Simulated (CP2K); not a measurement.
## NEXAFS of 3-formylpyridine from linear-response TDDFT

Where do the core excitations of 3-formylpyridine lie (C K edge), and which settings decide that?

Program: CP2K 2026.2. Level of theory: linear-response TDDFT with core-valence separation, all-electron GAPW. Results are calculated unless marked as measured.

### Step 1. Set-up

Bond lengths: O1–C2 1.224 Å, C2–C3 1.469 Å, C3–C4 1.394 Å, C4–C5 1.393 Å, C5–C6 1.387 Å, C6–N7 1.352 Å, C3–C8 1.387 Å, N7–C8 1.356 Å, C2–H9 1.103 Å, C4–H10 1.086 Å, C5–H11 1.085 Å, C6–H12 1.087 Å, C8–H13 1.087 Å. Angles: O1–C2–C3 121.9°, O1–C2–H9 121.4°, C3–C2–H9 116.6°, C2–C3–C4 120.6°, C2–C3–C8 120.6°, C4–C3–C8 118.8°, C3–C4–C5 118.9°, C3–C4–H10 121.3°, C5–C4–H10 119.8°, C4–C5–C6 118.4°, C4–C5–H11 121.1°, C6–C5–H11 120.4°, C5–C6–N7 123.8°, C5–C6–H12 121.1°.

### Step 2. Geometry

The start structure is a rough guess, built from the bonding pattern.

File run.inp:

```
&GLOBAL
  PROJECT mol
  RUN_TYPE GEO_OPT
  PRINT_LEVEL LOW
  PREFERRED_DIAG_LIBRARY SCALAPACK
&END GLOBAL
&MOTION
  &GEO_OPT
    OPTIMIZER BFGS
    MAX_ITER 60
    MAX_FORCE 6.0E-4
    MAX_DR 6.0E-3
    RMS_DR 3.0E-3
  &END GEO_OPT
&END MOTION
&FORCE_EVAL
  &DFT
    BASIS_SET_FILE_NAME BASIS_MOLOPT_UZH
    POTENTIAL_FILE_NAME POTENTIAL_UZH
    CHARGE 0
    &MGRID
      CUTOFF 320
      REL_CUTOFF 40
    &END MGRID
    &SCF
      EPS_SCF 1.0E-6
      MAX_SCF 60
    &END SCF
    &XC
      &XC_FUNCTIONAL PBE
      &END XC_FUNCTIONAL
    &END XC
  &END DFT
  &SUBSYS
    &CELL
      ABC 13 13 13
      PERIODIC XYZ
    &END CELL
    &TOPOLOGY
      &CENTER_COORDINATES
      &END CENTER_COORDINATES
    &END TOPOLOGY
    &COORD
      O     3.014100    0.661600   -0.136400
      C     2.178700   -0.208800   -0.343800
      C     0.748500    0.010000   -0.088900
      C    -0.179000   -1.001000   -0.335100
      C    -1.526700   -0.755000   -0.080800
      C    -1.889800    0.491300    0.408900
      N    -1.009700    1.486900    0.655500
      C     0.296000    1.225800    0.400900
      H     2.465500   -1.200000   -0.733000
      H     0.129700   -1.968900   -0.718800
      H    -2.279000   -1.515900   -0.259400
      H    -2.928600    0.729200    0.622200
      H     0.980300    2.044800    0.608700
    &END COORD
    &KIND O
      BASIS_SET TZV2P-MOLOPT-PBE-GTH-q6
      POTENTIAL GTH-PBE-q6
    &END KIND
    &KIND C
      BASIS_SET TZV2P-MOLOPT-PBE-GTH-q4
      POTENTIAL GTH-PBE-q4
    &END KIND
    &KIND N
      BASIS_SET TZV2P-MOLOPT-PBE-GTH-q5
      POTENTIAL GTH-PBE-q5
    &END KIND
    &KIND H
      BASIS_SET TZV2P-MOLOPT-PBE-GTH-q1
      POTENTIAL GTH-PBE-q1
    &END KIND
  &END SUBSYS
&END FORCE_EVAL
```

Command:

```
OMP_NUM_THREADS=2 cp2k.psmp -i run.inp -o run.out
```

Numbers of over 12 decimals in the logs are rounded to 6 here.

The program printed:

```text
 [... set-up and first SCF ...]
    20 DIIS/Diag.  0.82E-06    1.2     0.00000064       -63.0372443101 -1.58E-12
  *** SCF run converged in    20 steps ***
  Electronic density on regular grids:        -39.9999999431        0.0000000569
  Core density on regular grids:               39.9999999974       -0.0000000026
  Total charge density on r-space grids:        0.0000000543
  Total charge density g-space grids:           0.0000000543
  Overlap energy of the core charge distribution:               3.11044e-06
[...]
Total charge density on r-space grids:        0.0000000548
  Total charge density g-space grids:           0.0000000548
  Overlap energy of the core charge distribution:               2.66073e-06
  Self energy of the core charge distribution:               -153.410995
  Core Hamiltonian energy:                                     46.468743
  Hartree energy:                                              62.074988
  Exchange-correlation energy:                                -18.171672
  Total energy:                                               -63.038933
 ENERGY| Total FORCE_EVAL ( QS ) energy [hartree]            -63.038933
```

Run time: 3.5 min. Hardware: 2 threads of Arm Neoverse V2, shared host; peak memory 1.2 GiB.

The optimisation converged. Bond lengths (Å): O1–C2 1.225, C2–C3 1.478, C3–C4 1.400, C3–C8 1.407, C4–C5 1.394, C5–C6 1.399, C6–N7 1.350, N7–C8 1.338, C–H 1.089 to 1.119.

### Step 3. C K edge, PBEh(45%), aug-cc-pVDZ

One atom of each bonding pattern is excited: C2 (bonded to C, O and H), C3 (bonded to 3 C), C4 (bonded to 2 C and H), C5 (bonded to 2 C and H), C6 (bonded to C, N and H) and C8 (bonded to C, N and H).

File run.inp:

```
&GLOBAL
  PROJECT mol
  RUN_TYPE ENERGY
  PRINT_LEVEL LOW
  PREFERRED_DIAG_LIBRARY SCALAPACK
&END GLOBAL
&FORCE_EVAL
  &DFT
    BASIS_SET_FILE_NAME EMSL_BASIS_SETS
    POTENTIAL_FILE_NAME POTENTIAL
    AUTO_BASIS RI_XAS MEDIUM
    CHARGE 0
    &MGRID
      CUTOFF 300
      REL_CUTOFF 50
      NGRIDS 5
    &END MGRID
    &QS
      METHOD GAPW
    &END QS
    &POISSON
      PERIODIC NONE
      PSOLVER WAVELET
    &END POISSON
    &SCF
      SCF_GUESS ATOMIC
      EPS_SCF 1.0E-07
      MAX_SCF 60
    &END SCF
    &XC
      &XC_FUNCTIONAL
        &HYB_GGA_XC_PBEH
          _BETA 0.45
        &END HYB_GGA_XC_PBEH
      &END XC_FUNCTIONAL
      &HF
        FRACTION 0.45
        &MEMORY
          MAX_MEMORY 4800
        &END MEMORY
      &END HF
    &END XC
    &XAS_TDP
      &DONOR_STATES
        DEFINE_EXCITED BY_INDEX
        ATOM_LIST 2 3 4 5 6 8
        STATE_TYPES 1s 1s 1s 1s 1s 1s
        N_SEARCH 8
        LOCALIZE
      &END DONOR_STATES
      TAMM_DANCOFF T
      N_EXCITED 30
      GRID C 150 200
      &KERNEL
        RI_REGION 3
        &XC_FUNCTIONAL
          &HYB_GGA_XC_PBEH
            _BETA 0.45
          &END HYB_GGA_XC_PBEH
        &END XC_FUNCTIONAL
        &EXACT_EXCHANGE
          FRACTION 0.45
        &END EXACT_EXCHANGE
      &END KERNEL
    &END XAS_TDP
    &LOCALIZE
    &END LOCALIZE
  &END DFT
  &SUBSYS
    &CELL
      ABC 14 14 14
      PERIODIC NONE
    &END CELL
    &TOPOLOGY
      &CENTER_COORDINATES
      &END CENTER_COORDINATES
    &END TOPOLOGY
    &COORD
      O     3.050615    0.672058   -0.141273
      C     2.188253   -0.175634   -0.338671
      C     0.745261    0.020930   -0.083969
      C    -0.172370   -1.004832   -0.342753
      C    -1.523113   -0.771824   -0.090814
      C    -1.898083    0.478781    0.411244
      N    -1.031784    1.481671    0.670251
      C     0.260584    1.241283    0.420741
      H     2.462903   -1.183679   -0.739418
      H     0.173962   -1.963995   -0.733740
      H    -2.275803   -1.536636   -0.278313
      H    -2.948340    0.694083    0.621219
      H     0.967914    2.047794    0.625496
    &END COORD
    &KIND O
      BASIS_SET aug-cc-pVDZ
      POTENTIAL ALL
    &END KIND
    &KIND C
      BASIS_SET aug-cc-pVDZ
      POTENTIAL ALL
    &END KIND
    &KIND N
      BASIS_SET aug-cc-pVDZ
      POTENTIAL ALL
    &END KIND
    &KIND H
      BASIS_SET aug-cc-pVDZ
      POTENTIAL ALL
    &END KIND
  &END SUBSYS
&END FORCE_EVAL
```

The program printed:

```text
[banner, memory and clock lines left out]
 [... set-up lines ...]
 [... banner ...]
 TOTAL NUMBERS AND MAXIMUM NUMBERS
  Total number of            - Atomic kinds:                                   4
                             - Atoms:                                         13
                             - Shell sets:                                    89
                             - Shells:                                        97
                             - Primitive Cartesian functions:                171
                             - Cartesian basis functions:                    245
                             - Spherical basis functions:                    229
  Maximum angular momentum of the orbital basis functions:                     2
 SCF PARAMETERS         Density guess:                                    ATOMIC
                        max_scf:                                              60
                        max_scf_history:                                       0
                        max_diis:                                              4
                        eps_scf:                                        1.00E-07
                        eps_scf_history:                                0.00E+00
                        eps_diis:                                       1.00E-01
                        eps_eigval:                                     1.00E-05
                        level_shift [a.u.]:                             0.000000
                        Mixing method:                           DIRECT_P_MIXING
                        No outer SCF
 Extrapolation method: initial_guess
 Number of electrons:                                                         56
 Number of occupied orbitals:                                                 28
 Number of molecular orbitals:                                                28
 Number of orbital functions:                                                229
 Number of independent orbital functions:                                    229
 SCF WAVEFUNCTION OPTIMIZATION
  Step     Update method      Time    Convergence         Total energy    Change
     1 P_Mix/Diag. 0.40E+00   23.0     2.77816992      -363.6274436952 -3.64E+02
     2 P_Mix/Diag. 0.40E+00    4.0     1.36009938      -362.3925589607  1.23E+00
     3 P_Mix/Diag. 0.40E+00    4.1     0.80244997      -361.8307660224  5.62E-01
     4 P_Mix/Diag. 0.40E+00    4.0     0.46188602      -361.5609052930  2.70E-01
     5 P_Mix/Diag. 0.40E+00    4.0     0.26547455      -361.4239624009  1.37E-01
     6 P_Mix/Diag. 0.40E+00    3.9     0.15142022      -361.3510795783  7.29E-02
     7 P_Mix/Diag. 0.40E+00    3.9     0.09626049      -361.3108127664  4.03E-02
     8 DIIS/Diag.  0.17E-02    3.9     0.11885184      -361.2879514959  2.29E-02
     9 P_Mix/Diag. 0.40E+00    3.9     0.00126322      -361.2556494983  3.23E-02
    10 DIIS/Diag.  0.11E-03    3.9     0.00075415      -361.2556497066 -2.08E-07
    11 DIIS/Diag.  0.97E-04    4.0     0.00005363      -361.2556501461 -4.40E-07
    12 DIIS/Diag.  0.78E-04    3.9     0.00017142      -361.2556501569 -1.08E-08
    13 DIIS/Diag.  0.32E-04    4.0     0.00002029      -361.2556501767 -1.98E-08
    14 DIIS/Diag.  0.34E-04    4.0     0.00003934      -361.2556501767 -2.71E-11
    15 DIIS/Diag.  0.93E-06    3.9     0.00000772      -361.2556501778 -1.03E-09
    16 DIIS/Diag.  0.42E-06    4.0     0.00000094      -361.2556501778 -2.50E-12
    17 DIIS/Diag.  0.16E-06    4.2     0.00000049      -361.2556501778 -5.12E-13
    18 DIIS/Diag.  0.86E-07    4.2     0.00000024      -361.2556501778  5.68E-14
    19 DIIS/Diag.  0.26E-07    4.4     0.00000002      -361.2556501778 -6.82E-13
  *** SCF run converged in    19 steps ***
  Electronic density on regular grids:        -41.1179828723       14.8820171277
  Core density on regular grids:               56.0000000000       -0.0000000000
  Hard and soft densities (Lebedev):         -317.4415261367     -302.5595084404
  Total Rho_soft + Rho1_hard - Rho1_soft      -56.0000005686
  Total charge density (r-space):              -0.0000005686
  Total Rho_soft + Rho0_soft (g-space):        -0.0000006549
  Overlap energy of the core charge distribution:               1.0451e-05
  Self energy of the core charge distribution:               -302.438546
  Core Hamiltonian energy:                                    -55.748880
  Hartree energy:                                             112.031324
  Exchange-correlation energy:                                -11.154723
  Hartree-Fock Exchange energy:                               -21.434478
  GAPW| Exc from hard and soft atomic rho1:                   -16.852893
  GAPW| local Eh = 1 center integrals:                        -65.657464
  Total energy:                                              -361.255650
  !===========================================================================!
  !                              XAS TDP                                      !
  !    Starting TDDFPT driven X-rays absorption spectroscopy calculations     !
  !===========================================================================!
  # Create and initialize the XAS_TDP environment
 LOCALIZE| The spread relative to a set of orbitals is computed
 LOCALIZE| Orbitals to be localized: Those with index between          1 and        8
[...]
# Diagonalize localized MOs wrt the KS matrix in the subspace of each excited
    atom for better donor state identification.
  # Assign the relevant subset of the    8  lowest energy MOs to excited atoms
                    Associated    Associated        Distance to   MO spread (Ang^2)
  Spin  MO index    atom index     atom kind    MO center (Ang)   -w_i ln(|z_ij|^2)
     1         3             2             C          8.782E-05           2.755E-02
     1         4             6             C          5.904E-05           2.756E-02
     1         5             8             C          6.380E-05           2.757E-02
     1         6             4             C          7.162E-06           2.757E-02
     1         7             3             C          1.075E-05           2.758E-02
     1         8             5             C          1.219E-05           2.757E-02
  # Integrating the xc kernel on the atomic grids ...
      Excited atom, natoms in RI_REGION:
                 2                    8
                 3                   11
                 4                   10
                 5                    9
                 6                    8
                 8                    9
  # Computing the RI 3-center Coulomb integrals ...
  # Computing the RI 3-center Exchange integrals for batch    1(/   3) of 2 atoms of kind: C
  # Start of calculations for donor state of type 1s for atom   5 of kind C
    The following localized MO(s) have been associated with the donor state(s)
    based on the overlap with the components of a minimal STO basis:
                                             Spin   MO index     overlap(sum)
                                                1          8          0.97855
    The next best overlap for spin 1 is 0.00000 for MO with index    1
    Mulliken population analysis retricted to the associated MO(s) yields:
                                                  Spin  MO index     charge
                                                     1         8      0.977
    Calculations done:
    First singlet XAS excitation energy (eV):                281.458775
  # Start of calculations for donor state of type 1s for atom   8 of kind C
    The following localized MO(s) have been associated with the donor state(s)
    based on the overlap with the components of a minimal STO basis:
                                             Spin   MO index     overlap(sum)
                                                1          5          0.98082
    The next best overlap for spin 1 is 0.00000 for MO with index    1
    Mulliken population analysis retricted to the associated MO(s) yields:
                                                  Spin  MO index     charge
                                                     1         5      0.980
    Calculations done:
    First singlet XAS excitation energy (eV):                281.222328
  # Computing the RI 3-center Exchange integrals for batch    2(/   3) of 2 atoms of kind: C
  # Start of calculations for donor state of type 1s for atom   4 of kind C
    The following localized MO(s) have been associated with the donor state(s)
    based on the overlap with the components of a minimal STO basis:
                                             Spin   MO index     overlap(sum)
                                                1          6          0.97165
    The next best overlap for spin 1 is 0.00000 for MO with index    1
    Mulliken population analysis retricted to the associated MO(s) yields:
                                                  Spin  MO index     charge
                                                     1         6      0.969
    Calculations done:
    First singlet XAS excitation energy (eV):                280.916084
  # Start of calculations for donor state of type 1s for atom   6 of kind C
    The following localized MO(s) have been associated with the donor state(s)
    based on the overlap with the components of a minimal STO basis:
                                             Spin   MO index     overlap(sum)
                                                1          4          0.98464
    The next best overlap for spin 1 is 0.00000 for MO with index    1
    Mulliken population analysis retricted to the associated MO(s) yields:
                                                  Spin  MO index     charge
                                                     1         4      0.984
    Calculations done:
    First singlet XAS excitation energy (eV):                281.349618
  # Computing the RI 3-center Exchange integrals for batch    3(/   3) of 2 atoms of kind: C
  # Start of calculations for donor state of type 1s for atom   2 of kind C
    The following localized MO(s) have been associated with the donor state(s)
    based on the overlap with the components of a minimal STO basis:
                                             Spin   MO index     overlap(sum)
                                                1          3          0.99113
    The next best overlap for spin 1 is 0.00000 for MO with index    1
    Mulliken population analysis retricted to the associated MO(s) yields:
                                                  Spin  MO index     charge
                                                     1         3      0.991
    Calculations done:
    First singlet XAS excitation energy (eV):                281.510977
  # Start of calculations for donor state of type 1s for atom   3 of kind C
    The following localized MO(s) have been associated with the donor state(s)
    based on the overlap with the components of a minimal STO basis:
                                             Spin   MO index     overlap(sum)
                                                1          7          0.98021
    The next best overlap for spin 1 is 0.00000 for MO with index    1
    Mulliken population analysis retricted to the associated MO(s) yields:
                                                  Spin  MO index     charge
                                                     1         7      0.979
    Calculations done:
    First singlet XAS excitation energy (eV):                281.153294
  !===========================================================================!
  !     End of TDDFPT driven X-rays absorption spectroscopy calculations      !
  !===========================================================================!
 ENERGY| Total FORCE_EVAL ( QS ) energy [hartree]           -361.255650
```

Elapsed: 2.1 min, on 2 threads; peak memory 2.9 GiB.

229 basis functions. The leading line of an atom is its first one with 35 % of the strongest within 2.5 eV of its lowest line over the strength cut. The first lines with a strength over 0.0015, states within 0.01 eV together:

```csv
atom,energy (eV),states,"strength, one atom"
"C2 (bonded to C, O and H)",281.51,1,0.0614
,286.69,1,0.0086
,286.71,1,0.0173
,287.79,1,0.0025
,288.30,1,0.0045
,288.55,1,0.0016
,288.87,1,0.0017
C3 (bonded to 3 C),281.15,1,0.0301
,284.03,1,0.0231
,286.50,2,0.0049
,287.60,1,0.0044
,287.69,1,0.0066
,287.86,1,0.0024
,287.97,1,0.0026
C4 (bonded to 2 C and H),280.92,1,0.0550
,283.27,1,0.0015
,285.00,1,0.0136
,286.19,1,0.0026
,286.38,1,0.0018
,287.08,1,0.0018
,287.81,1,0.0068
C5 (bonded to 2 C and H),281.46,1,0.0493
,284.53,1,0.0122
,285.29,1,0.0055
,285.93,1,0.0030
,286.17,1,0.0040
,287.35,1,0.0059
,287.87,1,0.0018
"C6 (bonded to C, N and H)",281.35,1,0.0551
,285.55,1,0.0120
,286.09,1,0.0072
,286.53,1,0.0033
,287.19,1,0.0021
,288.06,1,0.0049
,288.30,1,0.0058
"C8 (bonded to C, N and H)",281.22,1,0.0565
,286.02,1,0.0056
,286.44,1,0.0080
,287.11,1,0.0030
,288.19,1,0.0083
,288.51,1,0.0070
,288.72,1,0.0029
```

On this uncorrected scale the thresholds (GW2X ionisation energy less its shift, from the run below) lie at C2 288.9, C3 286.9, C4 287.3, C5 286.9, C6 287.7 and C8 287.6 eV; lines above them are discretised continuum.

Broadened with Gaussians of full width 0.5 eV, alike atoms added (oscillator strength per eV; rows of zeros left out):

```
E (eV)    sum     C2     C3     C4
280.25  0.001  0.000  0.000  0.001
280.50  0.016  0.000  0.001  0.015
280.75  0.097  0.000  0.009  0.076
281.00  0.243  0.007  0.043  0.095
281.25  0.389  0.054  0.051  0.030
281.50  0.348  0.114  0.015  0.002
281.75  0.122  0.061  0.001  0.000
282.00  0.013  0.008  0.000  0.000
282.25  0.001  0.000  0.000  0.000
282.50  0.001  0.000  0.000  0.000
282.75  0.002  0.000  0.002  0.000
283.00  0.004  0.000  0.002  0.001
283.25  0.005  0.000  0.001  0.003
283.50  0.005  0.000  0.002  0.002
283.75  0.019  0.000  0.018  0.000
284.00  0.044  0.000  0.043  0.000
284.25  0.035  0.000  0.025  0.000
284.50  0.028  0.000  0.004  0.002
284.75  0.027  0.000  0.000  0.013
285.00  0.032  0.000  0.000  0.025
285.25  0.032  0.000  0.000  0.013
285.50  0.035  0.000  0.000  0.003
285.75  0.036  0.001  0.001  0.002
286.00  0.050  0.002  0.002  0.004
286.25  0.059  0.006  0.006  0.008
286.50  0.075  0.031  0.011  0.006
286.75  0.075  0.047  0.007  0.004
287.00  0.044  0.018  0.002  0.005
287.25  0.035  0.002  0.004  0.004
287.50  0.046  0.002  0.018  0.006
287.75  0.069  0.007  0.030  0.017
288.00  0.086  0.009  0.029  0.017
288.25  0.091  0.011  0.023  0.008
288.50  0.076  0.010  0.014  0.006
288.75  0.079  0.007  0.014  0.014
289.00  0.094  0.006  0.022  0.022
289.25  0.087  0.011  0.021  0.016
289.50  0.078  0.014  0.015  0.014
289.75  0.083  0.012  0.013  0.011
290.00  0.093  0.014  0.016  0.006
```

(Continued in part 2 of 3.)

[Banner, clock and machine lines of the logs are left out without a mark of their own.]

[Logs are printed without paths, hosts, clocks, repeated set-up lines and the standing remarks that a program may print on its own settings, such as how far it seeks lower states.]

[Hosts, paths, dates, database ids (printed as entryN), source tags and the programs' standing remarks are cut or masked in the printed files.]
